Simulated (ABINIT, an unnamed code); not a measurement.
# AlGaAs2 (zincblende [001] superlattice) (P-4m2): one start, several treatments of the self-energy, part 2 of 2

Wanted: the gap of AlGaAs2 (zincblende [001] superlattice) (P-4m2) under several approximations, with cost.

ABINIT 10.8.3; PBEsol and many-body steps on it, plane waves. Known limits of the many-body steps: not at the basis limit; no spin-orbit coupling; coarse k mesh.

So far. Step 4 (G0W0, Godby-Needs plasmon pole): The gap on the mesh goes from 1.05 eV to 1.55 eV, a correction of +0.49 eV. Step 5 (G0W0, Hybertsen-Louie plasmon pole): Against G0W0 in ABINIT (4×4×1 mesh, 188 bands, screening to 141.5 eV, Godby-Needs plasmon pole), the gap moves by −0.074 eV.

The structure was built from a prototype and need not be the compound's stable phase.

## (6) G0W0, von der Linden-Horsch plasmon pole

Level of this step: G0W0 on PBEsol, plane waves, norm-conserving pseudopotentials (ABINIT).

run.abi

```
acell 3*1.0 Angstrom
rprim 
  4.012070640132 0.000000000000 0.000000000000
  0.000000000000 4.012070640132 0.000000000000
  0.000000000000 0.000000000000 11.307870973057
ntypat 3
znucl 31 33 13
natom 8
typat 1 2 1 2 3 2 3 2
xred 
  0.000000000000 0.000000000000 0.062888263453
  0.500000000000 0.000000000000 0.187500000000
  0.500000000000 0.500000000000 0.312111736547
  0.000000000000 0.500000000000 0.437186699053
  0.000000000000 0.000000000000 0.562163356889
  0.500000000000 0.000000000000 0.687500000000
  0.500000000000 0.500000000000 0.812836643111
  0.000000000000 0.500000000000 0.937813300947
pp_dirpath "pseudos"
pseudos "Ga.upf, As.upf, Al.upf"
ecut 45
ngkpt 4 4 1
nshiftk 1
shiftk 0 0 0
kptopt 1
chksymbreak 0
istwfk *1
occopt 1
irdwfk 1
optdriver 4
nband 188
gwcalctyp 0
ecutsigx 45
symsigma 1
nkptgw 1
kptgw 
  0.0000000000 0.0000000000 0.0000000000
bdgw 
  69 72
ecuteps 5.2
irdscr 1
ppmodel 3
indata_prefix "in"
outdata_prefix "out"
tmpdata_prefix "tmp"
```

The run is started by

```sh
$ OMP_NUM_THREADS=1 mpirun -n 4 abinit run.abi > log
```

Numbers of over 12 decimals in the logs are rounded to 6 here.

The program printed:

```text
.Version 10.8.3 of ABINIT. v10.8.2 released Aug 2026.

 Symmetries : space group P-4 m 2 (#115); Bravais tP (primitive tetrag.)
[... echo of the input left out ...]
== DATASET  1 ==================================================================
-   mpi_nproc: 4, omp_nthreads: 1 (-1 if OMP is not activated)

--- !DatasetInfo
iteration_state: {dtset: 1, }
dimensions: {natom: 8, nkpt: 6, mband: 188, nsppol: 1, nspinor: 1, nspden: 1, mpw: 17765, }
cutoff_energies: {ecut:  45.0, pawecutdg:  -1.0, }
[...]
70   5.075 -13.777 -15.384   1.317   0.873  -0.146 -14.030  -0.253   4.823
       71   6.130 -13.319  -9.260  -3.503   0.879  -0.137 -12.830   0.489   6.618
       72   6.394  -9.397  -5.538  -3.951   0.888  -0.126  -9.478  -0.081   6.312

== END DATASET(S) ==============================================================
================================================================================

 -outvars: echo values of variables after computation  --------
           etotal      0.0000000000E+00
            nband         188
             nkpt           6
          spgroup         115
 [... the other variables as echoed above ...]

 Calculation completed.
```

Numbers from this step:

* G0W0 gap on the points computed: 1.489 eV
* starting gap on the mesh: 1.055 eV
* k of the valence top: 0, 0, 0
* k of the conduction bottom: 0, 0, 0
* least direct G0W0 gap on the computed points: 1.489 eV

Against G0W0 in ABINIT (4×4×1 mesh, 188 bands, screening to 141.5 eV, Godby-Needs plasmon pole), the gap moves by −0.058 eV.

## (7) One-shot Hartree-Fock

This step: one-shot Hartree-Fock on PBEsol, plane waves, norm-conserving pseudopotentials.

run.abi, as its differences from that of step 6:

```diff
@@ -30,4 +30,4 @@
 optdriver 4
-nband 188
-gwcalctyp 0
+nband 74
+gwcalctyp 5
 ecutsigx 45
@@ -39,5 +39,4 @@
   69 72
-ecuteps 5.2
-irdscr 1
-ppmodel 3
+ixc_sigma 40
+fftgw 31
 indata_prefix "in"
```

The program printed:

```text
.Version 10.8.3 of ABINIT. v10.8.2 released Aug 2026.

 Symmetries : space group P-4 m 2 (#115); Bravais tP (primitive tetrag.)
[... echo of the input left out ...]
== DATASET  1 ==================================================================
-   mpi_nproc: 4, omp_nthreads: 1 (-1 if OMP is not activated)

--- !DatasetInfo
iteration_state: {dtset: 1, }
dimensions: {natom: 8, nkpt: 6, mband: 74, nsppol: 1, nspinor: 1, nspden: 1, mpw: 17765, }
cutoff_energies: {ecut:  45.0, pawecutdg:  -1.0, }
[...]
70   5.075 -13.777 -15.384   0.000   1.000   0.000 -15.384  -1.607   3.468
       71   6.130 -13.319  -9.260   0.000   1.000   0.000  -9.260   4.059  10.189
       72   6.394  -9.397  -5.538   0.000   1.000   0.000  -5.538   3.859  10.253

== END DATASET(S) ==============================================================
================================================================================

 -outvars: echo values of variables after computation  --------
           etotal      0.0000000000E+00
            nband          74
             nkpt           6
          spgroup         115
 [... the other variables as echoed above ...]

 Calculation completed.
```

Numbers from this step:

```
quasiparticle gap on the points computed              : 6.721 eV
starting gap on the mesh                              : 1.055 eV
k of the valence top                                  : 0, 0, 0
k of the conduction bottom                            : 0, 0, 0
least direct quasiparticle gap on the computed points : 6.721 eV
```

Against G0W0 in ABINIT (4×4×1 mesh, 188 bands, screening to 141.5 eV, Godby-Needs plasmon pole), the gap moves by +5.174 eV.

## (8) Side by side

```tsv
run	mesh	bands	screening cutoff (eV)	DFT gap (eV)	gap on the mesh (eV)	direct (eV)	ε∞ used
G0W0, Godby-Needs plasmon pole	4×4×1	188	141.5	1.055	1.547	1.547	24.20
G0W0, Hybertsen-Louie plasmon pole	4×4×1	188	141.5	1.055	1.473	1.473	24.20
G0W0, von der Linden-Horsch plasmon pole	4×4×1	188	141.5	1.055	1.489	1.489	24.20
one-shot Hartree-Fock	4×4×1	-	-	1.055	6.721	6.721	-
```

## (9) Summary of results

| Property | Result |
| --- | --- |
| G0W0, Godby-Needs plasmon pole | 1.547 eV |
| G0W0, Hybertsen-Louie plasmon pole | 1.473 eV |
| G0W0, von der Linden-Horsch plasmon pole | 1.489 eV |
| one-shot Hartree-Fock | 6.721 eV |
| known limits | not at the basis limit; no spin-orbit coupling; coarse k mesh |

In words: G0W0, Hybertsen-Louie plasmon pole: −0.074 eV against G0W0, Godby-Needs plasmon pole. G0W0, von der Linden-Horsch plasmon pole: −0.058 eV against G0W0, Godby-Needs plasmon pole. One-shot Hartree-Fock: +5.174 eV against G0W0, Godby-Needs plasmon pole. Bare exchange alone opens the gap to 6.72 eV; against G0W0, correlation takes back 5.17 eV. Bands and cutoff are finite, so the gap is not at the basis limit. The miss can reach some tenths of an eV and take either sign; the mesh is an error of its own. In the G0W0 runs levels were corrected at 1 k point alone, so a gap called «on the mesh» is the least over those, and an edge elsewhere would be missed. The 4×4×1 mesh is coarse for this cell, which bears on the long-range parts of exchange and screening. The many-body steps are scalar-relativistic: spin-orbit coupling is not in them.

[Paths, hosts, dates, memory and timing lines, banners, echoed tables and standing remarks are left out of the program output.]

[Logs are printed without paths, hosts, clocks, repeated set-up lines and the standing remarks that a program may print on its own settings, such as how far it seeks lower states.]

[Runs of the session that timed out or met a known fault of the program may be left out.]

[Hosts, paths, dates, database ids (printed as entryN), source tags and the programs' standing remarks are cut or masked in the printed files.]

[G0W0 gaps are taken among the corrected bands and points alone; a level outside them can change the order at an edge.]

[Where the unnamed code stands beside ABINIT at settings called matched, ABINIT's density can come from a denser mesh and the files from another edition; pairs whose starting gaps differed by over 0.03 eV were left out, so agreement reads better than it is.]
